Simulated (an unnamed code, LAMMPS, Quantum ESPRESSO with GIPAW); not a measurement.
# NMR parameters of a model of borosilicate glass, Si7B2Li2O18, part 3 of 3

LAMMPS, the unnamed code and Quantum ESPRESSO with GIPAW; PBE.

So far. Step 3 (Field gradients): Valence density in the bc plane at fractional x = 0.038, with atoms of Si and Li and O within 0.2 Å of it. It is the smooth field of the valence electrons, not physical close to the nuclei.

### Step 5. Shieldings

Level of this step: DFT, PBE, plane-wave PAW (pslibrary 1.0.0 recipes), scalar-relativistic, GIPAW shieldings (Quantum ESPRESSO with GIPAW).

A weak, long-wave magnetic field induces currents, and the field that they make at each nucleus is its shielding.

The input, nmr.in:

```
&inputgipaw
  job = 'nmr'
  prefix = 'x'
  tmp_dir = './tmp/'
  restart_mode = 'from_scratch'
  verbosity = 'low'
  q_gipaw = 0.01
  spline_ps = .true.
  conv_threshold = 1.0d-12
  use_nmr_macroscopic_shape = .false.
  pawproj(1) = .true.
  pawproj(2) = .true.
  pawproj(3) = .true.
  pawproj(4) = .true.
/
```

Launch:

```bash
$ mpirun -np 4 gipaw.x -in nmr.in > nmr.out
```

What it wrote:

```text
[banner, memory and clock lines left out]
[a note of our patched build left out]

     Parallelizing q-star over 1 images

     IMPORTANT: XC functional enforced from input :
     Exchange-correlation= PBE
                           (   1   4   3   4   0   0   0)
     Any further DFT definition will be discarded
     Please, verify this is what you really want

     Check: negative core charge=   -0.000003

     negative rho (up, down):  7.786E-05 0.000E+00
[...]
alpha_pv=     86.1019 eV

     spline_ps is .false., expect some extrapolation errors

     q-space interpolation up to    60.00 Rydberg

     GIPAW job: nmr
     NMR macroscopic correction: no
[...]
Computing the magnetic susceptibility     isolve=0    ethr=  0.1000E-11
     Starting from scratch
     k-point #    1 of     4      pool #  1
[...]
End of magnetic susceptibility calculation

     f-sum rule (1st term):
          -137.2536         -0.0005         -0.0041
            -0.0005       -137.2161         -0.0090
            -0.0042         -0.0097       -137.2365

     f-sum rule (2nd term):
            -3.0035          0.0021          0.0041
             0.0022         -3.0574          0.0080
             0.0040          0.0084         -3.0354

     f-sum rule (should be  -140.2825):
          -140.2571          0.0016         -0.0000
             0.0017       -140.2735         -0.0011
            -0.0002         -0.0014       -140.2719

[... susceptibilities left out ...]
     Contributions to the NMR chemical shifts: -------------------------------

     Macroscopic shape contribution in ppm:                    0.00
             0.0000          0.0000          0.0000
             0.0000          0.0000          0.0000
             0.0000          0.0000          0.0000

     Core contribution in ppm:

     Atom  1  Si  pos: (  0.466339  0.121973  0.404034)  core sigma:         837.79
     Atom  2  Si  pos: (  0.040633  0.147438  0.473841)  core sigma:         837.79
     Atom  3  Si  pos: (  0.498457  0.159582  0.833457)  core sigma:         837.79
     Atom  4  Si  pos: (  0.951309  0.552111  0.255144)  core sigma:         837.79
     Atom  5  Si  pos: (  0.803721  0.954184  0.260933)  core sigma:         837.79
     Atom  6  Si  pos: (  0.583802  0.435126  0.112877)  core sigma:         837.79
     Atom  7  Si  pos: (  0.833987  0.949775  0.869485)  core sigma:         837.79
     Atom  8  B   pos: (  0.136073  0.001925  0.828142)  core sigma:         165.26
     Atom  9  B   pos: (  0.307839  0.622993  0.312769)  core sigma:         165.26
     Atom 10  Li  pos: (  0.551316  0.747791  0.570263)  core sigma:           0.00
     Atom 11  Li  pos: (  1.031110  0.749672  0.602979)  core sigma:           0.00
     Atom 12  O   pos: (  0.593389  1.005867  0.347651)  core sigma:         271.07
     Atom 13  O   pos: (  0.954201  0.394350  0.425606)  core sigma:         271.07
     Atom 14  O   pos: (  0.502960  0.218591  0.610233)  core sigma:         271.07
     Atom 15  O   pos: (  0.807129  0.938364  0.035258)  core sigma:         271.07
     Atom 16  O   pos: (  0.282301  0.691239  0.485572)  core sigma:         271.07
[...]
Atom 29  O   pos: (  0.566822  0.241037  0.237423)  core sigma:         271.07

     Bare contribution in ppm:

     Atom  1  Si  pos: (  0.466339  0.121973  0.404034)  bare sigma:         -25.74
[...]
Atom  2  Si  pos: (  0.040633  0.147438  0.473841)  bare sigma:         -25.27
[...]
Atom  3  Si  pos: (  0.498457  0.159582  0.833457)  bare sigma:         -26.04
[...]
Atom  4  Si  pos: (  0.951309  0.552111  0.255144)  bare sigma:         -26.51
[...]
Atom  5  Si  pos: (  0.803721  0.954184  0.260933)  bare sigma:         -25.29
[...]
Atom  6  Si  pos: (  0.583802  0.435126  0.112877)  bare sigma:         -25.92
[...]
Atom  5  Si  pos: (  0.803721  0.954184  0.260933)  Total sigma:         435.52
[...]
Si      5    anisotropy:    -21.87    eta:    0.9132
[...]
Atom  6  Si  pos: (  0.583802  0.435126  0.112877)  Total sigma:         420.71
[...]
Si      6    anisotropy:    -39.61    eta:    0.5164
[...]
Atom  7  Si  pos: (  0.833987  0.949775  0.869485)  Total sigma:         422.19
[...]
Si      7    anisotropy:    128.38    eta:    0.1431
[...]
Atom  8  B   pos: (  0.136073  0.001925  0.828142)  Total sigma:          74.95
[...]
B       8    anisotropy:     12.20    eta:    0.6089
[...]
Atom  9  B   pos: (  0.307839  0.622993  0.312769)  Total sigma:          71.12
[...]
B       9    anisotropy:     49.50    eta:    0.8683
[...]
Atom 10  Li  pos: (  0.551316  0.747791  0.570263)  Total sigma:          83.14
[...]
Li     10    anisotropy:     17.10    eta:    0.0737
[...]
Atom 11  Li  pos: (  1.031110  0.749672  0.602979)  Total sigma:          82.72
[...]
Li     11    anisotropy:     14.63    eta:    0.3604
[...]
Atom 12  O   pos: (  0.593389  1.005867  0.347651)  Total sigma:         199.65
[...]
O      12    anisotropy:     56.59    eta:    0.4120
[...]
Atom 13  O   pos: (  0.954201  0.394350  0.425606)  Total sigma:         209.44
[...]
O      13    anisotropy:     71.16    eta:    0.1273
[...]
Atom 14  O   pos: (  0.502960  0.218591  0.610233)  Total sigma:         203.16
[...]
O      14    anisotropy:     69.34    eta:    0.2319
[...]
Atom 15  O   pos: (  0.807129  0.938364  0.035258)  Total sigma:         211.68
[...]
O      15    anisotropy:     94.63    eta:    0.0710
[...]
Atom 16  O   pos: (  0.282301  0.691239  0.485572)  Total sigma:         155.43
[...]
O      16    anisotropy:    164.57    eta:    0.9993
[...]
Atom 17  O   pos: (  0.066710  0.957581  0.853889)  Total sigma:         173.32
[...]
O      17    anisotropy:   -103.85    eta:    0.2413
[...]
Atom 18  O   pos: (  0.809823  0.481874  0.088643)  Total sigma:         203.15
[...]
O      18    anisotropy:     52.74    eta:    0.3832
[...]
Atom 19  O   pos: (  0.165589  0.553876  0.189516)  Total sigma:         173.69
[...]
O      19    anisotropy:    -66.73    eta:    0.2919
[...]
Atom 20  O   pos: (  0.868403  0.748973  0.349441)  Total sigma:         195.64
[...]
O      20    anisotropy:     57.84    eta:    0.4669
[...]
Atom 21  O   pos: (  0.062944  0.130374  0.700877)  Total sigma:         182.89
[...]
O      21    anisotropy:   -100.20    eta:    0.5869
[...]
Atom 22  O   pos: (  0.906485  0.016945  0.389959)  Total sigma:         208.54
[...]
O      22    anisotropy:     88.48    eta:    0.1146
[...]
Atom 23  O   pos: (  0.692292  0.055444  0.890528)  Total sigma:         200.46
[...]
O      23    anisotropy:     76.15    eta:    0.1582
[...]
Atom 24  O   pos: (  0.241067  0.115815  0.365745)  Total sigma:         203.06
[...]
O      24    anisotropy:     71.77    eta:    0.0544
[...]
Atom 25  O   pos: (  0.322998  0.014318  0.879055)  Total sigma:         169.52
[...]
O      25    anisotropy:    -97.66    eta:    0.1561
[...]
Atom 26  O   pos: (  0.490625  0.607014  0.233292)  Total sigma:         177.69
[...]
O      26    anisotropy:    -77.55    eta:    0.7292
[...]
Atom 27  O   pos: (  0.483943  0.351706  0.960950)  Total sigma:         210.00
[...]
O      27    anisotropy:     62.86    eta:    0.2905
[...]
Atom 28  O   pos: (  0.776774  0.793075  0.721138)  Total sigma:         206.48
[...]
O      28    anisotropy:     60.15    eta:    0.4927
[...]
Atom 29  O   pos: (  0.566822  0.241037  0.237423)  Total sigma:         201.67
[...]
O      29    anisotropy:     79.57    eta:    0.1261
[...]
```

This build of gipaw.x prints that it isn't audited and that its numbers are no references by themselves.

The f-sum rule, a check on cutoff and mesh, is missed by at most 0.025 electrons on its diagonal, or 8.8e-4 an atom.

### Step 6. Sites, surroundings and shifts

To read the numbers as a spectroscopist would, each atom is sorted by its first and second neighbours.

Shifts follow from reference lines fitted to measured solids with this functional and these files. 29Si: δ = (307.6 − σ) / 1.246, zero at TMS, fitted to 11 measured sites in Al2Si2O5(OH)4, Al2SiO5, BaSiO3, Li2Si2O5, LiAlSi2O6, Mg3Si4O10(OH)2, Na2Si2O5, SiO2 and SrLi2SiO4 and others, with a scatter of 1.4 ppm (standard error over the points kept); 11B: δ = (94.1 − σ) / 0.982, zero at BF3·OEt2, fitted to 4 measured sites in BN, Ca(BH4)2, CaB2Si2O8 and Na2Al2B2O7, with a scatter of 0.19 ppm (standard error over the points kept); 7Li: δ = (88.02 − σ), zero at aqueous Li+, fitted to 7 measured sites in Li2CO3, Li2O, Li2S, Li2Si2O5, Li3PO4, LiF and SrLi2SiO4, with a scatter of 0.56 ppm (standard error over the points kept); 17O: δ = (263.5 − σ) / 1.182, zero at liquid water, fitted to 7 measured sites in Al2O3, Li2SO4·H2O, MgO, Na2Si2O5 and SiO2, with a scatter of 5.0 ppm (standard error over the points kept). Those crystals were relaxed in atoms and cell by the unnamed code on the PAW set used for this model (soft_1). The σ that goes into the lines is σ_iso plus the shape term of a spherical sample, 6.7 ppm here. The silicon line rests on four-coordinate oxides alone. NaBH4 (an ordered model of a disordered phase, 8 ppm off the line) was left out of the boron fit. Of the shifts, some of 29Si (fitted from -108.5 to -68 ppm) and all of 7Li (fitted from -0.65 to 2.8 ppm) lie beyond the fitted range, where the error can exceed the scatter.

The shieldings hold no macroscopic shape term. Neighbours count within bond cut-offs, each next neighbour once, also across a shared edge; Qn counts bridges to any network cation, and angles are those at anions between two network cations; modifiers count anions within a fixed reach (Li 2.6, Na and Ca 3.0, Sr 3.2, Ba 3.4, K 3.45 Å to O), and bonds to H stay out of an anion's mean; (×n) marks like atoms. Qn is a tetrahedron with n bridging anions; a number in brackets is a coordination number. C_Q is for 11B, 7Li and 17O.

| atom | surroundings | further | mean bond (Å) | bridge angle (°) | σ_iso (ppm) | span (ppm) | δ_iso (ppm) | C_Q (MHz) | η_Q |
| --- | --- | --- | --- | --- | --- | --- | --- | --- | --- |
| Si1 | Q4 | next 4 Si | 1.631 | 139 | 426.4 | 9.0 | -100.7 | - | - |
| Si2 | Q4 | next 1 B, 3 Si | 1.625 | 149 | 439.6 | 20.6 | -111.3 | - | - |
| Si3 | Q4 | next 1 B, 3 Si | 1.633 | 137 | 423.0 | 20.4 | -97.9 | - | - |
| Si4 | Q4 | next 1 B, 3 Si | 1.637 | 130 | 413.2 | 55.9 | -90.1 | - | - |
| Si5 | Q4 | next 4 Si | 1.631 | 149 | 435.5 | 28.5 | -108.0 | - | - |
| Si6 | Q4 | next 1 B, 3 Si | 1.637 | 133 | 420.7 | 46.4 | -96.1 | - | - |
| Si7 | Q3 | next 1 B, 2 Si | 1.637 | 147 | 422.2 | 134.5 | -97.3 | - | - |
| B8 | B[3] | next 3 Si | 1.376 | 136 | 74.9 | 14.7 | 12.7 | 2.48 | 0.19 |
| B9 | B[3] | next 2 Si | 1.389 | 126 | 71.1 | 63.8 | 16.6 | 2.22 | 0.72 |
| Li10 | Li[3] | - | 2.141 | - | 83.14 | 17.5 | -1.78 | 0.465 | 0.21 |
| Li11 | Li[4] | - | 2.150 | - | 82.72 | 16.4 | -1.36 | 0.458 | 0.31 |
| O12 | bridging Si-O-Si | near 1 Li | 1.653 | 124 | 199.7 | 64.4 | 48.4 | -5.53 | 0.57 |
| O13 | bridging Si-O-Si | - | 1.640 | 139 | 209.4 | 74.2 | 40.1 | -6.04 | 0.30 |
| O14 | bridging Si-O-Si | - | 1.636 | 139 | 203.2 | 74.7 | 45.4 | -5.94 | 0.34 |
| O15 | bridging Si-O-Si | - | 1.624 | 160 | 211.7 | 96.9 | 38.2 | -6.59 | 0.04 |
| O16 | non-bridging B-O | near 2 Li | 1.329 | - | 155.4 | 219.4 | 85.8 | 3.44 | 0.58 |
| O17 | bridging B-O-Si | near 1 Li | 1.526 | 136 | 173.3 | 112.2 | 70.7 | -5.88 | 0.58 |
| O18 | bridging Si-O-Si | - | 1.636 | 126 | 203.2 | 59.5 | 45.4 | -5.53 | 0.49 |
| O19 | bridging B-O-Si | - | 1.521 | 122 | 173.7 | 73.2 | 70.4 | -5.58 | 0.17 |
| O20 | bridging Si-O-Si | near 1 Li | 1.652 | 134 | 195.6 | 66.8 | 51.8 | -5.92 | 0.30 |
| O21 | bridging B-O-Si | - | 1.502 | 137 | 182.9 | 119.8 | 62.6 | -6.46 | 0.74 |
| O22 | bridging Si-O-Si | - | 1.616 | 178 | 208.5 | 91.9 | 40.9 | -6.75 | 0.11 |
| O23 | bridging Si-O-Si | - | 1.625 | 145 | 200.5 | 80.2 | 47.7 | -5.96 | 0.22 |
| O24 | bridging Si-O-Si | - | 1.625 | 141 | 203.1 | 73.1 | 45.5 | -5.88 | 0.18 |
| O25 | bridging B-O-Si | - | 1.511 | 136 | 169.5 | 102.7 | 73.9 | -5.94 | 0.36 |
| O26 | bridging B-O-Si | - | 1.523 | 130 | 177.7 | 96.4 | 67.0 | -5.84 | 0.39 |
| O27 | bridging Si-O-Si | - | 1.636 | 127 | 210.0 | 68.9 | 39.6 | -5.71 | 0.39 |
| O28 | non-bridging Si-O | near 2 Li | 1.582 | - | 206.5 | 70.0 | 42.6 | -2.85 | 0.51 |
| O29 | bridging Si-O-Si | - | 1.628 | 150 | 201.7 | 82.9 | 46.7 | -6.28 | 0.14 |

Gathered by surroundings (P_Q = |C_Q| (1 + η²/3)^½):

```
nucleus       surroundings  atoms  scale  mean (ppm)      range (ppm)  mean P_Q (MHz)
   29Si                 Q3      1  δ_iso       -97.3                -               -
   29Si                 Q4      6  δ_iso      -100.7  -111.3 to -90.1               -
    11B               B[3]      2  δ_iso        14.7     12.7 to 16.6            2.45
    7Li              Li[4]      1  δ_iso       -1.36                -           0.466
    7Li              Li[3]      1  δ_iso       -1.78                -           0.469
    17O   non-bridging B-O      1  δ_iso        85.8                -            3.63
    17O    bridging B-O-Si      5  δ_iso        68.9     62.6 to 73.9            6.17
    17O   bridging Si-O-Si     11  δ_iso        44.5     38.2 to 51.8            6.11
    17O  non-bridging Si-O      1  δ_iso        42.6                -            2.97
```

Simulated spectrum: 29Si MAS at 30 kHz, 11.7 T (99.0 MHz), lines broadened by 4 ppm; rigid lattice, with dipolar and J couplings left out.

δ (ppm), intensity and a bar:
```
    -73.2       0.00 
    -74.8       0.00 
    -76.4       0.00 
    -78.0       0.00 
    -79.5       0.01 
    -81.1       0.01 
    -82.7       0.01 
    -84.2       0.02 
    -85.8       0.03 #
    -87.4       0.11 ###
    -89.0       0.29 #########
    -90.1       0.37 ###########
    -90.5       0.36 ###########
    -92.1       0.23 #######
    -93.7       0.25 ########
    -95.2       0.59 ##################
    -96.8       0.97 #############################
    -97.3       1.00 ##############################
    -98.4       0.90 ###########################
   -100.0       0.64 ###################
   -101.5       0.40 ############
   -103.1       0.18 #####
   -104.7       0.12 ###
   -106.2       0.24 #######
   -107.8       0.41 ############
   -109.0       0.44 #############
   -109.4       0.44 #############
   -111.0       0.43 #############
   -112.5       0.29 #########
   -114.1       0.11 ###
   -115.7       0.03 #
   -117.2       0.01 
   -118.8       0.01 
   -120.4       0.01 
   -122.0       0.00 
   -123.5       0.00 
   -125.1       0.00 
   -126.7       0.00 
   -128.1       0.00
```

Well-separated maxima, weaker and overlapping ones left out (ppm: height): -90.1: 0.37, -97.3: 1.00, -109.0: 0.44.

Simulated spectrum: 11B fast MAS, 7.05 T (96.3 MHz), central transition to second order, lines broadened by 1.2 ppm; rigid lattice, with dipolar and J couplings and satellite transitions left out.

δ (ppm), intensity and a bar:
```
     22.9       0.00 
     21.2       0.00 
     19.5       0.00 
     17.8       0.01 
     16.2       0.11 ###
     14.5       0.20 ######
     12.8       0.22 #######
     11.2       0.24 #######
      9.5       0.31 #########
      7.8       0.62 ###################
      6.1       0.74 ######################
      4.5       0.99 ##############################
      4.2       1.00 ##############################
      2.8       0.99 ##############################
      1.1       0.84 #########################
     -0.6       0.81 ########################
     -2.2       0.94 ############################
     -3.9       0.57 #################
     -5.6       0.50 ###############
     -7.2       0.49 ###############
     -8.9       0.50 ###############
    -10.6       0.58 #################
    -11.6       0.66 ####################
    -12.3       0.58 ##################
    -13.9       0.42 #############
    -15.6       0.21 ######
    -17.3       0.11 ###
    -19.0       0.09 ###
    -20.6       0.05 #
    -22.3       0.04 #
    -24.0       0.04 #
    -25.6       0.04 #
    -27.3       0.04 #
    -29.0       0.02 #
    -30.7       0.00 
    -32.3       0.00 
    -34.0       0.00 
    -35.5       0.00
```

Well-separated maxima, weaker and overlapping ones left out (ppm: height): 4.2: 1.00, -2.2: 0.94, -11.6: 0.66.

### Step 7. Result

One setting is changed on the same model to see how far the values hang on it.

Mean and r.m.s. change of σ_iso (ppm) by element against the run above.

```
                   run  Si mean  Si r.m.s.  B mean  B r.m.s.  Li mean  Li r.m.s.  O mean  O r.m.s.
one k-point, (¼, ¼, ¼)     -0.5        1.8    -0.1       0.2     +0.0        0.0    -0.2       2.5
```

### Step 8. Results

```json
{
  "non-bridging anions per network cation": "0.22",
  "share of four-coordinate boron": "0 of 2",
  "29Si in Q3": "1 atom, mean δ_iso -97.3 ppm",
  "29Si in Q4": "6 atoms, mean δ_iso -100.7 ppm",
  "11B, B with 3 neighbours": "2 atoms, mean δ_iso 14.7 ppm, mean P_Q 2.45 MHz",
  "7Li, Li with 4 neighbours": "1 atom, mean δ_iso -1.36 ppm, mean P_Q 0.47 MHz",
  "7Li, Li with 3 neighbours": "1 atom, mean δ_iso -1.78 ppm, mean P_Q 0.47 MHz",
  "17O, non-bridging B-O": "1 atom, mean δ_iso 85.8 ppm, mean P_Q 3.63 MHz",
  "17O, bridging B-O-Si": "5 atoms, mean δ_iso 68.9 ppm, mean P_Q 6.17 MHz",
  "17O, bridging Si-O-Si": "11 atoms, mean δ_iso 44.5 ppm, mean P_Q 6.11 MHz",
  "17O, non-bridging Si-O": "1 atom, mean δ_iso 42.6 ppm, mean P_Q 2.97 MHz"
}
```

What this shows: The 29 atoms fall into 9 classes of surroundings; 29Si covers δ_iso -111.3 to -90.1 ppm over Q3 and Q4. The mean 29Si shift falls with the number of bridging anions, by 3 ppm per bridge from Q3 to Q4, the order on which Qn assignments rest, though the sites also differ in their next neighbours, which move the shift too. Non-bridging oxygens have smaller couplings than bridging ones (mean P_Q 3.3 against 6.1 MHz), as their bonds to the modifiers are more ionic. Over the 6 sites of class Q4, δ_iso falls with the mean bridging angle, by 0.97 ppm for each degree (correlation -0.98; few points, so a rough guide). The cell grew by 0.8 % in volume. With one k-point, (¼, ¼, ¼) the shieldings of O move most, by 2.5 ppm r.m.s. A cell this small, quenched at 100 K/ps, samples local units but gives no reliable shares of them. Strain and the lack of motion tend to raise the couplings of tetrahedral and modifier sites above measured ones. In tests on four oxide crystals this set-up gave field gradients 4 to 9 % above those of a second PAW code at oxygen, and 6 % below at Al in corundum. The k mesh (2×2×2, shifted) is coarse and was not converged for this cell.

[Banner, clock, file and message-heading lines were taken out of the pw.x and gipaw.x logs.]

[Logs are printed without paths, hosts, clocks, repeated set-up lines and the standing remarks that a program may print on its own settings, such as how far it seeks lower states.]

[Hosts, paths, dates, database ids (printed as entryN), source tags and the programs' standing remarks are cut or masked in the printed files.]

[Where a shifted k mesh is named, it is that of the shielding runs; field gradients and relaxations by the unnamed code can have run on the unshifted mesh.]

[This study's Quantum ESPRESSO runs used a patched development version (8.0dev).]
